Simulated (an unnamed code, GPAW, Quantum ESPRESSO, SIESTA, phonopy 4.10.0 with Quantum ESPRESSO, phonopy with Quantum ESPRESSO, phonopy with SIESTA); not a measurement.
# Ba3Ta (Fm-3m): modes at Γ in several programs

Wanted: relaxed cell and Γ modes of Ba3Ta (Fm-3m), from more than one program.

Method: DFT PBE, plane waves, GBRV ultrasoft pseudopotentials (first level), in Quantum ESPRESSO 7.5.

The structure was built from a prototype and need not be the compound's stable phase.

## 1. The starting structure

Symmetry: Fm-3m, No. 225, cubic system. The conventional cell has a = 9.263 Å, b = 9.263 Å, c = 9.263 Å, α = 90.00°, β = 90.00°, γ = 90.00°. Nearest to Ta lie 8 Ba at 4.01 Å. Ba has 8 Ba at 4.01 Å nearest. Nearest to Ba lie 4 Ta at 4.01 Å and 4 Ba at 4.01 Å. Farther neighbours are not listed.

Structure file:

```cif
data_structure
_symmetry_space_group_name_H-M 'P 1'
_symmetry_Int_Tables_number 1
_cell_length_a 6.5502
_cell_length_b 6.5502
_cell_length_c 6.5502
_cell_angle_alpha 60.000
_cell_angle_beta 60.000
_cell_angle_gamma 60.000
_cell_volume 198.72
loop_
_atom_site_label
_atom_site_type_symbol
_atom_site_fract_x
_atom_site_fract_y
_atom_site_fract_z
_atom_site_occupancy
Ta1 Ta 0.00000 0.00000 0.00000 1
Ba2 Ba 0.50000 0.50000 0.50000 1
Ba3 Ba 0.75000 0.75000 0.75000 1
Ba4 Ba 0.25000 0.25000 0.25000 1
```

## 2. A first look

A cheap run with smearing and empty bands tells whether the crystal has a gap, which sets the smearing width and the k meshes later on.

This step: DFT PBE, scalar-relativistic, plane waves, PAW; PAW set soft_1 (unnamed code).

Contents of input.yaml:

```yaml
crystal:
  lattice:
    - [-4.63166558, 0.0, 4.63166558]
    - [0.0, 4.63166558, 4.63166558]
    - [-4.63166558, 4.63166558, 0.0]
  atoms:
    - { symbol: Ta, position: [0.0, 0.0, 0.0] }
    - { symbol: Ba, position: [0.5, 0.5, 0.5] }
    - { symbol: Ba, position: [0.75, 0.75, 0.75] }
    - { symbol: Ba, position: [0.25, 0.25, 0.25] }
kpoints:
  mp_grid: { grid: [4, 4, 4] }
hamiltonian:
  xc: pbe
  pseudopotentials: { kind: paw, paw: { folder: soft_1 } }
scf:
  occupations: { method: gaussian, width: 0.1 }
output:
  forces: true
  stress: true
  eigenvalues: true
```

The run is started by

```sh
dft run input.yaml --threads 4 --pin off --max-ram 9216MiB --backend cpu --events-out ev --progress --plain --runs-dir out
```

Numbers of over 12 decimals in the logs are rounded to 6 here.

Output:

```text
Engine: dft, aarch64-unknown-linux-gnu
Pseudopotentials: kind: paw
Pseudopotential: Ta, paw, valence charge 13, recommended cutoff 420 eV (normal), soft_1/Ta.paw
Pseudopotential: Ba, paw, valence charge 10, recommended cutoff 420 eV (normal), soft_1/Ba.paw
Functional definition: PBE
  parameter kappa = 0.804
  parameter beta = 0.066725
  exchange = pbe_x(kappa = kappa, mu = beta*pi^2/3)
  correlation = pbe_c(beta = beta)
Crystal: 4 atoms, lattice volume = 198.720 Å³
Basis set: ecut = 420 eV, 3839 PW (Γ), exchange–correlation on 90×90×90 points (8 copies of the dense FFT grid, shifted against one another)
Bands: 26, of which v1, the nominal top of the filled ones, is band 22 counted from 1 (21 counted from 0)
Symmetry: 48 space group operations
Space group: Fm-3m (ITA 225), of the structure as read, at distance tolerance 5.8e-5 Å
k-points: 8 of 64
[...]
Σ components = -27777.727336   (vs F -27777.727336, Δ=0.00e0)
--- Forces (eV/Å), atoms counted from 1 ---
  atom   1  Ta     0.00000000     0.00000000    -0.00000000
  atom   2  Ba    -0.00000000    -0.00000000     0.00000000
  atom   3  Ba     0.00000000     0.00000000     0.00000000
  atom   4  Ba     0.00000000    -0.00000000    -0.00000000
  max |Σ_I F_I| component: 6.94e-18 eV/Å
--- Stress (GPa, compression-positive) ---
       -2.829868      -0.000000       0.000000
       -0.000000      -2.829868       0.000000
        0.000000       0.000000      -2.829868
  P = ⅓ Tr σ = -2.8299 GPa (-28.299 kbar)
--- Band table (eV; the first three rows and the last of 8) ---
  k-point 0: bands = [... 18 lower, 6.2238, 7.2091, 7.2091, 7.2091, 7.3573, 7.3573, 7.3573, 8.7892, ... 4 higher]
  k-point 1: bands = [... 18 lower, 6.4915, 6.5725, 6.9587, 7.1449, 7.1449, 7.3636, 7.3636, 8.4832, ... 4 higher]
  k-point 2: bands = [... 18 lower, 6.9059, 7.0193, 7.0193, 7.0839, 7.0839, 7.1751, 7.1751, 7.8710, ... 4 higher]
  k-point 7: bands = [... 18 lower, 6.2512, 6.3835, 7.1821, 7.2414, 7.4259, 7.4259, 7.5281, 8.2942, ... 4 higher]
[key lines of the parts left out:]
SCF converged after 11 iterations
Free energy (F): -27777.727336 eV
Fermi energy:    7.123450 eV
```

It took 1.3 s on 4 threads of Arm Neoverse V1, shared host; peak memory 0.51 GiB; 4.5 s of CPU time.

Numbers from this step:

```
pressure          : -2.830 GPa
volume per atom   : 49.68 Å³
gap on the k-mesh : 0 eV
```

No gap opens on this mesh, so smearing is kept; the start stands at -2.8 GPa.

## 3. Relaxing the cell, Quantum ESPRESSO PBE

A level has its own equilibrium cell, which is sought here; levels that aren't relaxed below take the first one's cell. Plane waves with GBRV ultrasoft potentials: the basis doesn't move with the atoms and converges with the cutoff.

This step: DFT PBE, plane waves, GBRV ultrasoft pseudopotentials (Quantum ESPRESSO 7.5).

Contents of relax.py:

```python
import os
import numpy as np
from ase.io import read, write
from ase.calculators.espresso import Espresso, EspressoProfile
from ase.constraints import FixSymmetry
from ase.optimize import BFGS
from ase.filters import FrechetCellFilter

def calculator(label):
    return Espresso(profile=EspressoProfile(command='mpirun -n 4 pw.x -nk 4', pseudo_dir=os.path.abspath('pseudo')), directory=label,
                    pseudopotentials={'Ta': 'Ta.upf', 'Ba': 'Ba.upf'}, kpts=(8, 8, 8),
                    input_data=dict(ecutwfc=54.0, ecutrho=324.0, occupations='smearing', smearing='fd', degauss=0.00735, conv_thr=1e-10,
                                    mixing_beta=0.7, electron_maxstep=200, tprnfor=True, tstress=True, disk_io='none'))

atoms = read('POSCAR')
atoms.set_constraint(FixSymmetry(atoms, symprec=1e-3))
atoms.calc = calculator('relax')
opt = BFGS(FrechetCellFilter(atoms), trajectory='relax.traj')
if not opt.run(fmax=0.002, steps=80):
    raise RuntimeError('relaxation not converged')
print('cell', atoms.cell.cellpar().round(4), 'volume per atom', round(atoms.get_volume() / len(atoms), 4))
```

Contents of POSCAR:

```
Ta Ba
 1.0000000000000000
    -4.6316655799999999    0.0000000000000000    4.6316655799999999
     0.0000000000000000    4.6316655799999999    4.6316655799999999
    -4.6316655799999999    4.6316655799999999    0.0000000000000000
 Ta  Ba 
   1   3
Direct
 -0.0000000000000000  0.0000000000000000 -0.0000000000000000
  0.5000000000000000  0.5000000000000000  0.5000000000000000
  0.7500000000000000  0.7500000000000000  0.7500000000000000
  0.2500000000000000  0.2500000000000000  0.2500000000000000
```

The run is started by

```sh
python relax.py
```

Output:

```text
[clock times left out]
Step          Energy          fmax
BFGS:    0    -4794.560309        0.843587
BFGS:    1    -4794.590084        0.815474
BFGS:    2    -4794.922117        0.280520
BFGS:    3    -4794.955990        0.061175
BFGS:    4    -4794.957954        0.003720
BFGS:    5    -4794.957937        0.000036
cell [ 6.078  6.078  6.078 60.    60.    60.   ] volume per atom 39.6933
```

Step by step:

| step | energy less that of the first step (eV) | volume (Å³) |
| --- | --- | --- |
| 1 | 0.0000 | 198.72 |
| 2 | -0.0298 | 196.93 |
| 3 | -0.3618 | 169.50 |
| 4 | -0.3957 | 156.68 |
| 5 | -0.3976 | 158.90 |
| 6 | -0.3976 | 158.77 |

| conventional cell, symmetrised | before | after | change |
| --- | --- | --- | --- |
| a (Å) | 9.263 | 8.596 | -7.2 % |
| b (Å) | 9.263 | 8.596 | -7.2 % |
| c (Å) | 9.263 | 8.596 | -7.2 % |
| volume (Å³/atom) | 49.68 | 39.69 | -20.1 % |

The relaxed structure:

```cif
data_structure
_symmetry_space_group_name_H-M 'P 1'
_symmetry_Int_Tables_number 1
_cell_length_a 6.0780
_cell_length_b 6.0780
_cell_length_c 6.0780
_cell_angle_alpha 60.000
_cell_angle_beta 60.000
_cell_angle_gamma 60.000
_cell_volume 158.77
loop_
_atom_site_label
_atom_site_type_symbol
_atom_site_fract_x
_atom_site_fract_y
_atom_site_fract_z
_atom_site_occupancy
Ta1 Ta 0.00000 0.00000 0.00000 1
Ba2 Ba 0.50000 0.50000 0.50000 1
Ba3 Ba 0.75000 0.75000 0.75000 1
Ba4 Ba 0.25000 0.25000 0.25000 1
```

Numbers from this step:

- volume per atom: 39.69 Å³

The cutoff is raised for this step, since the stress converges more slowly than the forces and a low one would shrink the cell.

## 4. Displaced cells, Quantum ESPRESSO PBE (own cell)

At the zone centre all cells move alike, so single atoms of the unit cell are moved, by 0.02 Å along the few directions that symmetry leaves unlike.

Contents of forces.py:

```python
import os
import numpy as np
from ase.io import read, write
from ase.calculators.espresso import Espresso, EspressoProfile
from glob import glob

def calculator(label):
    return Espresso(profile=EspressoProfile(command='mpirun -n 4 pw.x -nk 4', pseudo_dir=os.path.abspath('pseudo')), directory=label,
                    pseudopotentials={'Ta': 'Ta.upf', 'Ba': 'Ba.upf'}, kpts=(8, 8, 8),
                    input_data=dict(ecutwfc=40.0, ecutrho=240.0, occupations='smearing', smearing='fd', degauss=0.00735, conv_thr=1e-10,
                                    mixing_beta=0.7, electron_maxstep=200, tprnfor=True, tstress=False, disk_io='none'))

forces = []
for name in sorted(glob('POSCAR-*')):
    atoms = read(name, format='vasp')
    atoms.calc = calculator(name.replace('POSCAR', 'disp'))
    forces.append(atoms.get_forces())
    print(name, 'energy', round(atoms.get_potential_energy(), 6), 'eV  largest force', round(float(abs(forces[-1]).max()), 5), 'eV/A', flush=True)
np.save('forces.npy', np.array(forces))
```

Contents of POSCAR:

```
Ta Ba
 1.0000000000000000
    -4.2978271000000019    0.0000000000000000    4.2978271000000019
     0.0000000000000000    4.2978271000000019    4.2978271000000010
    -4.2978271000000019    4.2978271000000019    0.0000000000000000
 Ta  Ba 
   1   3
Direct
 -0.0000000000000000  0.0000000000000000 -0.0000000000000000
  0.5000000000000000  0.5000000000000000  0.5000000000000000
  0.7500000000000000  0.7500000000000000  0.7499999999999999
  0.2500000000000000  0.2500000000000000  0.2500000000000000
```

Contents of displace.py:

```python
import phonopy
from phonopy.interface.calculator import read_crystal_structure, write_supercells_with_displacements

cell, info = read_crystal_structure('POSCAR', interface_mode='vasp')
ph = phonopy.Phonopy(cell, supercell_matrix=[1, 1, 1], primitive_matrix='P')
ph.generate_displacements(distance=0.02)
write_supercells_with_displacements('vasp', ph.supercell, ph.supercells_with_displacements)
ph.save('phonopy_disp.yaml')
print(len(ph.supercells_with_displacements), 'displaced supercells of', len(ph.supercell), 'atoms')
```

The run is started by

```sh
python displace.py
python forces.py
```

Output:

```text
POSCAR-001 energy -4794.90386 eV  largest force 0.01054 eV/A
POSCAR-002 energy -4794.903615 eV  largest force 0.02792 eV/A
POSCAR-003 energy -4794.903698 eV  largest force 0.02205 eV/A
```

The largest force components lie between 0.011 and 0.028 eV/Å. The forces are taken at 40 Ry, well under the cutoff of the relaxation, so they carry a larger basis error.

## 5. From forces to phonons, Quantum ESPRESSO PBE (own cell)

Forces over shifts give the constants, symmetry fills in the rest, and the drift of the forces is removed so that the acoustic modes vanish at Γ.

Contents of phonons.py:

```python
import numpy as np
import phonopy

ph = phonopy.load('phonopy_disp.yaml', produce_fc=False, is_nac=False)
f = np.load('forces.npy')
ph.forces = f - f.mean(axis=1, keepdims=True)
ph.produce_force_constants()
ph.symmetrize_force_constants()
ph.run_qpoints([[0, 0, 0]])
print('THz', np.round(ph.qpoints.frequencies[0], 3))
ph.set_irreps([0, 0, 0], degeneracy_tolerance=0.05)
ph.show_irreps()
```

The run is started by

```sh
python phonons.py
```

Output:

```text
THz [-0.     0.     0.     1.12   1.12   1.12   1.684  1.684  1.684  2.446
  2.446  2.446]

-------------------------------
  Irreducible representations
-------------------------------
q-point: [0. 0. 0.]
Point group: m-3m
Point group at q-point: m-3m

Original rotation matrices:

     1         2         3         4         5         6
 --------  --------  --------  --------  --------  --------
  1  0  0  -1  0  0   1  1  1  -1 -1 -1   0  1  0   0 -1  0
  0  1  0   0 -1  0   0  0 -1   0  0  1   1  0  0  -1  0  0
  0  0  1   0  0 -1  -1  0  0   1  0  0  -1 -1 -1   1  1  1

     7         8         9        10        11        12
 --------  --------  --------  --------  --------  --------
  0  0 -1   0  0  1   0  0  1   0  0 -1  -1  0  0   1  0  0
  1  1  1  -1 -1 -1  -1 -1 -1   1  1  1   0 -1  0   0  1  0
  0 -1  0   0  1  0   1  0  0  -1  0  0   1  1  1  -1 -1 -1

    13        14        15        16        17        18
 --------  --------  --------  --------  --------  --------
 -1 -1 -1   1  1  1   0 -1  0   0  1  0   0  0  1   0  0 -1
  0  0  1   0  0 -1  -1  0  0   1  0  0   0  1  0   0 -1  0
  0  1  0   0 -1  0   0  0 -1   0  0  1  -1 -1 -1   1  1  1

    19        20        21        22        23        24
 --------  --------  --------  --------  --------  --------
 -1  0  0   1  0  0  -1 -1 -1   1  1  1   0 -1  0   0  1  0
  0  0 -1   0  0  1   1  0  0  -1  0  0   1  1  1  -1 -1 -1
  0 -1  0   0  1  0   0  0  1   0  0 -1  -1  0  0   1  0  0

    25        26        27        28        29        30
 --------  --------  --------  --------  --------  --------
  1  0  0  -1  0  0   1  1  1  -1 -1 -1   0  1  0   0 -1  0
 -1 -1 -1   1  1  1   0 -1  0   0  1  0   0  0  1   0  0 -1
  0  1  0   0 -1  0   0  0 -1   0  0  1   1  0  0  -1  0  0

    31        32        33        34        35        36
 --------  --------  --------  --------  --------  --------
  0  0 -1   0  0  1  -1 -1 -1   1  1  1   0 -1  0   0  1  0
[...]
37        38        39        40        41        42
 --------  --------  --------  --------  --------  --------
[...]
43        44        45        46        47        48
 --------  --------  --------  --------  --------  --------
[...]
Transformation matrix:

-0.500  0.000 -0.500
 0.000  0.500  0.500
 0.500  0.500  0.000

Rotation matrices after transformation matrix:

     E         i        C4        S4       C4^2       sgh
 --------  --------  --------  --------  --------  --------
[...]
C4        S4       C4^2       sgh       C2        sgd
 --------  --------  --------  --------  --------  --------
[...]
C4^2       sgh       C2        sgd       C3        S6
 --------  --------  --------  --------  --------  --------
[...]
C2        sgd       C3        S6        C4        S4
 --------  --------  --------  --------  --------  --------
[...]
C3        S6        C2        sgd       C3        S6
 --------  --------  --------  --------  --------  --------
[...]
C4        S4        C3        S6        C4        S4
 --------  --------  --------  --------  --------  --------
[...]
0  1  0   0 -1  0   0  0  1   0  0 -1   0  0  1   0  0 -1
  1  0  0  -1  0  0   1  0  0  -1  0  0   0 -1  0   0  1  0

    C3        S6        C2        sgd       C3        S6
 --------  --------  --------  --------  --------  --------
  0 -1  0   0  1  0  -1  0  0   1  0  0   0 -1  0   0  1  0
  0  0  1   0  0 -1   0  0  1   0  0 -1   0  0 -1   0  0  1
 -1  0  0   1  0  0   0  1  0   0 -1  0   1  0  0  -1  0  0

    C2        sgd       C3        S6        C4        S4
 --------  --------  --------  --------  --------  --------
 -1  0  0   1  0  0   0  1  0   0 -1  0   1  0  0  -1  0  0
  0  0 -1   0  0  1   0  0 -1   0  0  1   0  0 -1   0  0  1
  0 -1  0   0  1  0  -1  0  0   1  0  0   0  1  0   0 -1  0

Character table:

  1 (  -0.000): T1u
    ( 3,   0.0) ( 3, 180.0) ( 1,   0.0) ( 1, 180.0) ( 1, 180.0) ( 1,   0.0)
    ( 1,   0.0) ( 1, 180.0) ( 1, 180.0) ( 1,   0.0) ( 1, 180.0) ( 1,   0.0)
    ( 1, 180.0) ( 1,   0.0) ( 1, 180.0) ( 1,   0.0) ( 0,   0.0) ( 0,   0.0)
    ( 1, 180.0) ( 1,   0.0) ( 0,   0.0) ( 0,   0.0) ( 1,   0.0) ( 1, 180.0)
    ( 0,   0.0) ( 0,   0.0) ( 1, 180.0) ( 1,   0.0) ( 0,   0.0) ( 0,   0.0)
    ( 1,   0.0) ( 1, 180.0) ( 0,   0.0) ( 0,   0.0) ( 1,   0.0) ( 1, 180.0)
    ( 0,   0.0) ( 0,   0.0) ( 1, 180.0) ( 1,   0.0) ( 0,   0.0) ( 0,   0.0)
    ( 1, 180.0) ( 1,   0.0) ( 0,   0.0) ( 0,   0.0) ( 1,   0.0) ( 1, 180.0)

  4 (   1.120): T1u
    ( 3,   0.0) ( 3, 180.0) ( 1,   0.0) ( 1, 180.0) ( 1, 180.0) ( 1,   0.0)
    ( 1,   0.0) ( 1, 180.0) ( 1, 180.0) ( 1,   0.0) ( 1, 180.0) ( 1,   0.0)
    ( 1, 180.0) ( 1,   0.0) ( 1, 180.0) ( 1,   0.0) ( 0,   0.0) ( 0,   0.0)
    ( 1, 180.0) ( 1,   0.0) ( 0,   0.0) ( 0,   0.0) ( 1,   0.0) ( 1, 180.0)
    ( 0,   0.0) ( 0,   0.0) ( 1, 180.0) ( 1,   0.0) ( 0,   0.0) ( 0,   0.0)
    ( 1,   0.0) ( 1, 180.0) ( 0,   0.0) ( 0,   0.0) ( 1,   0.0) ( 1, 180.0)
    ( 0,   0.0) ( 0,   0.0) ( 1, 180.0) ( 1,   0.0) ( 0,   0.0) ( 0,   0.0)
    ( 1, 180.0) ( 1,   0.0) ( 0,   0.0) ( 0,   0.0) ( 1,   0.0) ( 1, 180.0)

  7 (   1.684): T2g
[...]
10 (   2.446): T1u
    ( 3,   0.0) ( 3, 180.0) ( 1,   0.0) ( 1, 180.0) ( 1, 180.0) ( 1,   0.0)
    ( 1,   0.0) ( 1, 180.0) ( 1, 180.0) ( 1,   0.0) ( 1, 180.0) ( 1,   0.0)
    ( 1, 180.0) ( 1,   0.0) ( 1, 180.0) ( 1,   0.0) ( 0,   0.0) ( 0,   0.0)
    ( 1, 180.0) ( 1,   0.0) ( 0,   0.0) ( 0,   0.0) ( 1,   0.0) ( 1, 180.0)
    ( 0,   0.0) ( 0,   0.0) ( 1, 180.0) ( 1,   0.0) ( 0,   0.0) ( 0,   0.0)
    ( 1,   0.0) ( 1, 180.0) ( 0,   0.0) ( 0,   0.0) ( 1,   0.0) ( 1, 180.0)
    ( 0,   0.0) ( 0,   0.0) ( 1, 180.0) ( 1,   0.0) ( 0,   0.0) ( 0,   0.0)
    ( 1, 180.0) ( 1,   0.0) ( 0,   0.0) ( 0,   0.0) ( 1,   0.0) ( 1, 180.0)
```

Worked out from the results:

```
highest optical zone-centre mode (no LO-TO term) : 81.58 cm⁻¹
lowest optical zone-centre mode                  : 37.34 cm⁻¹
```

No LO-TO term; unit eigenvectors of the mass-weighted matrix. The modes at Γ (shares of kinetic energy by element, %):

| mode | frequency (cm⁻¹) | symmetry | Ta % | Ba % |
| --- | --- | --- | --- | --- |
| 1 | 0.0 | T1u | 31 | 69 |
| 2 | 0.0 | T1u | 31 | 69 |
| 3 | 0.0 | T1u | 31 | 69 |
| 4 | 37.3 | T1u | 67 | 33 |
| 5 | 37.3 | T1u | 67 | 33 |
| 6 | 37.3 | T1u | 67 | 33 |
| 7 | 56.2 | T2g | 0 | 100 |
| 8 | 56.2 | T2g | 0 | 100 |
| 9 | 56.2 | T2g | 0 | 100 |
| 10 | 81.6 | T1u | 3 | 97 |
| 11 | 81.6 | T1u | 3 | 97 |
| 12 | 81.6 | T1u | 3 | 97 |

Displacements in mode 5 (37.3 cm⁻¹), the largest set to 1:
```
Ta1  0.00  0.39  1.00
Ba2  0.00 -0.26 -0.67
Ba3  0.00 -0.13 -0.32
Ba4  0.00 -0.13 -0.32
```

Displacements in mode 12 (81.6 cm⁻¹), the largest set to 1:
```
Ta1  0.00 -0.01  0.20
Ba2  0.00 -0.03  1.00
Ba3  0.00  0.02 -0.63
Ba4  0.00  0.02 -0.63
```

The lowest optical mode at Γ lies at 37 cm⁻¹.

## 6. The level's own cell, SIESTA PBE DZP

A level has its own equilibrium cell, which is sought here; levels that aren't relaxed below take the first one's cell. Strictly confined atomic orbitals (DZP) keep the basis small; forces then carry an error of the basis and a ripple from the real-space grid.

This step: DFT PBE, numerical atomic orbitals (DZP), PseudoDojo norm-conserving pseudopotentials converted to PSML (SIESTA 5.4.2).

Contents of relax.py:

```python
import os
import numpy as np
from ase.io import read, write
from ase.units import Rydberg
from ase.calculators.siesta import Siesta
from ase.calculators.siesta.parameters import Species
from ase.constraints import FixSymmetry
from ase.optimize import BFGS
from ase.filters import FrechetCellFilter

def calculator(label):
    return Siesta(label='siesta', directory=label, command='mpirun -n 4 siesta < PREFIX.fdf > PREFIX.out', xc='PBE', basis_set='DZP',
                  energy_shift=0.002 * Rydberg, mesh_cutoff=800 * Rydberg, spin='non-polarized', pseudo_path=os.path.abspath('pseudo'), symlink_pseudos=True,
                  species=[Species(symbol=e, basis_set='DZP', pseudopotential=e + '.psml') for e in ['Ta', 'Ba']],
                  fdf_arguments={'kgrid.MonkhorstPack': ['8 0 0 0.0', '0 8 0 0.0', '0 0 8 0.0'], 'SCF.DM.Tolerance': 1e-6, 'MaxSCFIterations': 200, 'SCF.MustConverge': True,
                                 'ElectronicTemperature': '0.1 eV', 'SCF.Mixer.Weight': 0.2, 'SCF.Mixer.History': 8, 'Diag.ParallelOverK': True,
                                 'Grid.CellSampling': ['0.5 0.5 0.0', '0.5 0.0 0.5', '0.0 0.5 0.5']})

atoms = read('POSCAR')
atoms.set_constraint(FixSymmetry(atoms, symprec=1e-3))
atoms.calc = calculator('relax')
opt = BFGS(FrechetCellFilter(atoms), trajectory='relax.traj')
if not opt.run(fmax=0.002, steps=80):
    raise RuntimeError('relaxation not converged')
print('cell', atoms.cell.cellpar().round(4), 'volume per atom', round(atoms.get_volume() / len(atoms), 4))
```

POSCAR is that of step 4.

The run is started by

```sh
python relax.py
```

Output:

```text

```

The run was cut off at its time limit.

The time allotted to this level ran out, so this level gives no phonons.

## 7. Displaced cells, GPAW PBE dzp

Atomic orbitals (dzp) on a grid make a smaller and less complete basis than plane waves.

This step: DFT PBE, scalar-relativistic, numerical atomic orbitals (dzp), GPAW PAW setups (GPAW 26.7.0).

Contents of forces.py:

```python
import os
import numpy as np
from ase.io import read, write
from gpaw import GPAW, FermiDirac
from glob import glob
from ase.parallel import parprint, world

def calculator(label):
    return GPAW(mode='lcao', basis='dzp', h=0.14, xc='PBE', kpts={'size': (8, 8, 8), 'gamma': True},
                occupations=FermiDirac(0.1), convergence={'density': 1e-7}, maxiter=200, txt=label + '.txt')

forces = []
for name in sorted(glob('POSCAR-*')):
    atoms = read(name, format='vasp')
    atoms.calc = calculator(name.replace('POSCAR', 'disp'))
    forces.append(atoms.get_forces())
    parprint(name, 'energy', round(atoms.get_potential_energy(), 6), 'eV  largest force', round(float(abs(forces[-1]).max()), 5), 'eV/A', flush=True)
if world.rank == 0:
    np.save('forces.npy', np.array(forces))
```

POSCAR is that of step 6.

displace.py is that of step 4.

The run is started by

```sh
python displace.py
mpirun -n 4 gpaw python forces.py
```

Output:

```text

```

The run was cut off at its time limit.

The time allotted to this level ran out, so this level gives no phonons.

[end of part 1 of 2]

[Host names and launcher messages were left out of these logs when they were recorded.]

[Logs are printed without paths, hosts, clocks, repeated set-up lines and the standing remarks that a program may print on its own settings, such as how far it seeks lower states.]

[Hosts, paths, dates, database ids (printed as entryN), source tags and the programs' standing remarks are cut or masked in the printed files.]
